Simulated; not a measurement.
# Calculated records

Some values are withheld and marked by numbers in brackets.

BPb2BrN2 (built on the sites of a database entry of Sr2BBrN2): from the cell to its phonons. Symmetry: R-3m, No. 166, trigonal system. The conventional cell has a = 3.903 Å, b = 3.903 Å, c = 28.419 Å, α = 90.00°, β = 90.00°, γ = 120.00°. Pb has 3 N at 2.49 Å and 3 Br at 3.25 Å and 3 B at 3.29 Å nearest. B has 2 N at 1.35 Å nearest. Nearest to Br lie 6 Pb at 3.25 Å. N has 1 B at 1.35 Å and 3 Pb at 2.49 Å nearest. Farther neighbours and most contacts between anions are not listed. The calculation used DFT PBEsol, scalar-relativistic, plane waves, PAW, with cutoff 420 eV, 9×9×9 k-mesh, fixed occupations in one of its runs. The space group after relaxation (within 0.01 Å) is R-3m, the volume per atom is 20.8 Å³ and the gap on the k-mesh is 1.40 eV. The highest optical mode at the zone centre (no LO-TO term) is [1], the top of the zone-centre spectrum with the field is 1771 cm⁻¹ and the lowest optical zone-centre mode is 35.0 cm⁻¹. The mean high-frequency dielectric constant is 7.27, the mean static dielectric constant is 22.2 and the largest Born charge (third of the trace) is 3.24 e. The imaginary modes at Γ (the only wavevector solved) are none. It took 4 runs, 6.5 min in all on 8 threads of Arm Neoverse V2, shared host (the runs of this entry). The structure was built from a prototype and need not be the compound's stable phase. Spin-orbit coupling is left out, which can matter for the heavy elements here. The starting cell was built on a prototype and not taken from a measurement, so the phase need not exist. These are harmonic frequencies at zero temperature: anharmonic shifts, linewidths and thermal expansion are left out.

**Question.** What are the withheld values?

[1] highest optical mode at the zone centre (no LO-TO term) (BPb2BrN2 (built on the sites of a database entry of Sr2BBrN2)): 1694 cm⁻¹. Without the field, the optical modes at Γ span 35 to 1694 cm⁻¹.

[Hosts, paths, dates, database ids (printed as entryN), source tags and the programs' standing remarks are cut or masked in the printed files.]
